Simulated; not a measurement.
# I(V) of Ir(111) + 3 layers Zn(0001) / 4.0 Å vacuum / Ir(111), part 2 of 2

Aim: the current through Ir(111) + 3 layers Zn(0001) / 4.0 Å vacuum / Ir(111) against voltage, with the density solved under bias.

unnamed code; plane-wave DFT, PBE, PAW files; density and current solved under bias between two reservoirs (Landauer), atoms on ideal sites; PAW set soft_1.

So far: Starting point; Under bias.

## (2) Under bias (continued)

Electrostatic potential energy in the ca plane at fractional y = 0.667, with atoms of Ir and Zn within 0.2 Å of it. With pseudopotentials it is smooth inside the atoms' cores, unlike the true potential.

Values in eV, 5 rows by 16 columns, each cell a mean:
```
 14  16 -10  10  -6   4  16  16  15   0  18  17  19  10   4  21
 -4  14   0  13   4  10   6   2  16   8  18   6  14  14  11  21
-46   6  15  19  16  16 -25 -33  17  18  16 -32  -4  19  19  22
-51   3  17  20  18  17 -30 -39  17  19  15 -40  -9  19  19  22
-19  12   7  16   8  12  -4  -9  17  13  18  -5  10  17  15  21
```
Columns run along c (16.0 Å, from fractional 0.32 to 0.55 of the cell; values clipped at the 3rd and 97th percentile), rows up along a (2.7 Å). Atoms in or near the plane, at fractional coordinates: Ir at (0.32, 0.33), Ir at (0.42, 0.33), Zn at (0.49, 0.33).

Valence density in the ca plane at fractional y = 0.667, with atoms of Ir and Zn within 0.2 Å of it. It is the smooth field of the valence electrons, not physical close to the nuclei.

Ten steps, logarithmic in the rise over the least value, from '0' (0 e/Å³) to '9' (27 e/Å³), each cell a mean:
```
22111244322244321122211112210001110011221000
22111244322244321122211122210001110011221000
44321233221233221234321112110012211011211000
66531122211122212466531111110124531101110000
77642111111111112577752111100148962100110000
77642111111111112577752111100148962100110000
66531122111122212466631111100125642101110000
44321233211233221234321111110012221001111000
```
Columns run along c (16.0 Å, from fractional 0.32 to 0.55 of the cell), rows up along a (2.7 Å). Atoms in or near the plane, at fractional coordinates: Ir at (0.32, 0.33), Ir at (0.42, 0.33), Zn at (0.49, 0.33).

The biased cycles converged, and the potential of a lead differs from one period to the next by at most 37 meV, within some hundredths of an eV as wanted.

By hand: at 1 V the transmission averages 0.168 per spin between −V/2 and V/2, so I ≈ G0 T V = 7.748×10⁻⁵ S × 0.168 × 1 V = 1.3e-5 A, against 1.3e-5 A from the program's sum.

## (3) Slope of the curve

This step: plane-wave DFT, PBE, PAW files; density and current solved under bias between two reservoirs (Landauer), differences of the sweep; PAW set soft_1.

The dI/dV by differences by bias:

| bias (V) | dI/dV by differences (G0 a cell) |
| --- | --- |
| -0.750 | 0.188 |
| -0.250 | 0.185 |
| 0.250 | 0.163 |
| 0.750 | 0.170 |

Rectification, by row:

| \|V\| (V) | I(+V) / \|I(-V)\| |
| --- | --- |
| 0.5 | 0.884 |
| 1 | 0.8942 |

## (4) The same junction, with changed settings

The same run once more with an input made wrong on purpose.

This step: plane-wave DFT, PBE, PAW files; density and current solved under bias between two reservoirs (Landauer), atoms on ideal sites; changed: output.current_voltage.bias = [5].

Contents of input.yaml:

```yaml
crystal:
  lattice:
    - [2.7148657757, 0.0, 0.0]
    - [-1.3574328878, 2.3511427296, 0.0]
    - [0.0, 0.0, 69.3993301442]
  atoms:
    - { symbol: Ir, position: [0.0, 0.0, 0.1008655269] }
    - { symbol: Ir, position: [0.3333333333, 0.6666666667, 0.1328064493] }
    - { symbol: Ir, position: [0.6666666667, 0.3333333333, 0.1647473718] }
    - { symbol: Ir, position: [0.0, 0.0, 0.1966882943] }
    - { symbol: Ir, position: [0.3333333333, 0.6666666667, 0.2286292168] }
    - { symbol: Ir, position: [0.6666666667, 0.3333333333, 0.2605701392] }
    - { symbol: Ir, position: [0.0, 0.0, 0.2925110617] }
    - { symbol: Ir, position: [0.3333333333, 0.6666666667, 0.3244519842] }
    - { symbol: Ir, position: [0.6666666667, 0.3333333333, 0.3563929066] }
    - { symbol: Ir, position: [0.0, 0.0, 0.3883338291] }
    - { symbol: Ir, position: [0.3333333333, 0.6666666667, 0.4202747516] }
    - { symbol: Zn, position: [0.6666666667, 0.3333333333, 0.4534137311] }
    - { symbol: Zn, position: [0.3333333333, 0.6666666667, 0.4877507678] }
    - { symbol: Zn, position: [0.6666666667, 0.3333333333, 0.5220878045] }
    - { symbol: Ir, position: [0.0, 0.0, 0.5797252484] }
    - { symbol: Ir, position: [0.3333333333, 0.6666666667, 0.6116661709] }
    - { symbol: Ir, position: [0.6666666667, 0.3333333333, 0.6436070934] }
    - { symbol: Ir, position: [0.0, 0.0, 0.6755480158] }
    - { symbol: Ir, position: [0.3333333333, 0.6666666667, 0.7074889383] }
    - { symbol: Ir, position: [0.6666666667, 0.3333333333, 0.7394298608] }
    - { symbol: Ir, position: [0.0, 0.0, 0.7713707832] }
    - { symbol: Ir, position: [0.3333333333, 0.6666666667, 0.8033117057] }
    - { symbol: Ir, position: [0.6666666667, 0.3333333333, 0.8352526282] }
    - { symbol: Ir, position: [0.0, 0.0, 0.8671935507] }
    - { symbol: Ir, position: [0.3333333333, 0.6666666667, 0.8991344731] }
kpoints:
  mp_grid: { grid: [8, 8, 1] }
hamiltonian:
  xc: pbe
  pseudopotentials: { kind: paw, paw: { folder: soft_1 } }
scf:
  occupations: { method: fermi_dirac, width: 0.1 }
  max_iter: 80
output:
  current_voltage:
    leads: [[4, 5], [18, 19]]
    bias: [5]
    kmesh: [18, 18]
    de: 0.036
    electrode_ends: [13, 14]
  write_potential: true
  write_density: true
  volumetric_format: npy
```

Command:

```
dft run input.yaml --threads 4 --pin off --max-ram 15360MiB --backend cpu --events-out ev --progress --plain --runs-dir out
```

Numbers of over 12 decimals in the logs are rounded to 6 here.

The log of the run:

```text
Error: invalid value for `output.current_voltage.bias`: must be finite and in [-4, 4]; got 5 V
```

It took 0.04 s on 4 threads of Arm Neoverse V1, shared host; peak memory 0.063 GiB.

The program refused the input before any cycle.

The program's message: “Error: invalid value for `output.current_voltage.bias`: must be finite and in [-4, 4]; got 5 V”

The change that led to it: output.current_voltage.bias = [5].

## (5) Outcome

```yaml
conductance_at_0_v: 2.3e14 S/m²
current_density_at_minus_1_v: -2.26e14 A/m²
current_density_at_minus_0p5_v: -1.12e14 A/m²
current_density_at_0p5_v: 9.90e13 A/m²
current_density_at_1_v: 2.02e14 A/m²
voltage_drop_at_1_v: 0.929 V
```

The junction passes 2.0e14 A/m² at 1 V and has a conductance of 2.3e14 S/m² at 0 V. With 0.19 G0 per surface cell the junction lies between tunnelling and contact. 92.9 % of the bias falls between the cuts in the two leads at 1 V, the rest at the reservoirs. From 0.5 to 1 V in size, I/V changes by a factor of 1.0 on the positive branch (near linear) and 1.0 on the negative one (near linear). At ±1 V the current is 1.1 times larger when the upper lead has the higher Fermi level, and the half mesh gives the same sense (1.3). On every other k-point the current differs by up to 13 % (at 0.5 V), so the mesh isn't converged. Spin-orbit coupling is left out, which matters for Ir. Zn(0001) is stretched by 1.9 % in plane to fit Ir(111), at its own atomic volume.

[Logs are printed without paths, hosts, clocks, repeated set-up lines and the standing remarks that a program may print on its own settings, such as how far it seeks lower states.]

[Hosts, paths, dates, database ids (printed as entryN), source tags and the programs' standing remarks are cut or masked in the printed files.]
